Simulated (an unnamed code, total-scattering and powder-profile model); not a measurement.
# Reading a pair distribution function

The sample is crystalline V3GaMo2. G(r) = 4πr[ρ(r) − ρ₀] is calculated in real space: each pair gives a Gaussian of variance (Ui + Uj)(1 − δ₂/r² + Qbroad²r²) and weight bi bj/⟨b⟩², damped by exp(−(Qdamp r)²/2) and cut at Qmax. Settings: neutron weights, Uiso Mo 0.0067, Ga 0.0077, V 0.0098 Å², Qmax 30 Å⁻¹, Qdamp 0.02 Å⁻¹, Qbroad 0.01 Å⁻¹, δ₂ 2.5 Å², r up to 12.0 Å.

```text
 0.90  -0.80   1.00  -0.87   1.10  -0.97   1.20  -1.05
 1.30  -1.15   1.40  -1.22   1.50  -1.33   1.60  -1.40
 1.70  -1.50   1.80  -1.57   1.90  -1.68   2.00  -1.75
 2.10  -1.85   2.20  -1.93   2.30  -2.18   2.40  -2.95
 2.50  -4.12   2.60  -4.12   2.70  -2.71   2.80   0.47
 2.90   4.72   3.00   3.90   3.10   0.18   3.20   1.25
 3.30   4.56   3.40   5.81   3.50   7.11   3.60   4.91
 3.70  -0.38   3.80  -2.87   3.90  -3.39   4.00  -3.50
 4.10  -3.69   4.20  -4.05   4.30  -4.35   4.40  -2.95
 4.50   1.63   4.60   5.07   4.70   3.65   4.80   2.66
 4.90   4.05   5.00   3.75   5.10   0.65   5.20  -1.23
 5.30  -0.97   5.40  -2.53   5.50  -5.20   5.60  -5.95
 5.70  -3.62   5.80   0.65   5.90   6.18   6.00   8.78
 6.10   3.72   6.20  -2.81   6.30  -5.41   6.40  -5.95
 6.50  -5.90   6.60  -4.68   6.70  -1.04   6.80   2.70
 6.90   3.42   7.00   2.38   7.10   0.84   7.20  -0.20
 7.30  -0.86   7.40  -2.97   7.50  -2.87   7.60   3.46
 7.70  11.64   7.80  14.14   7.90   9.15   8.00   0.81
 8.10  -5.16   8.20  -7.07   8.30  -5.83   8.40  -1.29
 8.50   2.76   8.60   1.19   8.70  -3.26   8.80  -5.68
 8.90  -6.58   9.00  -5.61   9.10  -1.84   9.20   1.52
 9.30   1.58   9.40  -1.46   9.50  -5.27   9.60  -6.31
 9.70  -2.31   9.80   5.22   9.90   9.76  10.00   7.47
10.10   1.70  10.20  -2.99  10.30  -2.58  10.40   5.36
10.50  13.28  10.60  10.82  10.70   1.06  10.80  -6.08
10.90  -6.97  11.00  -4.24  11.10  -0.56  11.20   1.21
11.30  -0.93  11.40  -3.76  11.50  -3.37  11.60  -1.00
11.70  -0.09  11.80  -2.13
```
(pairs of r in Å and G in Å⁻²)

Q: Which pairs make the first peaks, at what distances and how many?

| maximum (Å) | G (Å⁻²) | heaviest pairs near it |
| --- | --- | --- |
| 2.94 | 5.2 | Mo–Ga 2.938 Å, 2 per Mo on average |
| 3.51 | 7.1 | Mo–Mo 3.535 Å, 4 per Mo on average; Ga–Ga 3.535 Å, 4 per Ga on average |

Weights bi bj/⟨b⟩² an atom pair: Mo–Mo 4.24, Mo–Ga 4.60, Mo–V -0.24, Ga–Ga 4.99, Ga–V -0.26, V–V 0.01.

Pairs of V with the other elements have negative weight and lower G where they fall. Further pairs under 3.3 Å, not among the heaviest above: Ga–V 2.500 Å, 4 per Ga; Mo–V 2.535 Å, 4 per Mo; Mo–V 2.591 Å, 1 per Mo; Ga–V 2.614 Å, 4 per Ga; V–V 2.614 Å, 2.7 per V; Mo–V 2.938 Å, 2 per Mo.

Some elements scatter nearly alike (Mo and Ga), so their split among the neighbours comes from the model, not from G(r).

Below the shortest distance G follows −4πρ₀r with ρ₀ = 0.0699 Å⁻³, a slope of -0.879 Å⁻³. The cut at Qmax adds ripples of period 2π/Qmax = 0.21 Å.

The structure:

Space group P-4m2 (no. 115), a = 3.5354 Å, c = 6.8626 Å.

| site | atom | x | y | z |
| --- | --- | --- | --- | --- |
| 2g | Mo | 0 | 1/2 | 0.3419 |
| 1b | Ga | 1/2 | 1/2 | 0 |
| 1a | V | 0 | 0 | 0 |
| 2g | V | 0 | 1/2 | 0.7195 |

The structure is made up (other elements in a known structure type) and was relaxed with DFT (PBEsol) in that symmetry; it need not be stable.

The run (unnamed code, cell relaxation, PBEsol, spin-polarised, V3GaMo2, 6 atoms, k-mesh 8×8×4, cutoff 420 eV) took 4.8 min on 4 threads of Arm Neoverse V1, shared host.

[Logs are printed without paths, hosts, clocks, repeated set-up lines and the standing remarks that a program may print on its own settings, such as how far it seeks lower states.]

[A formula made up here can match a known compound.]
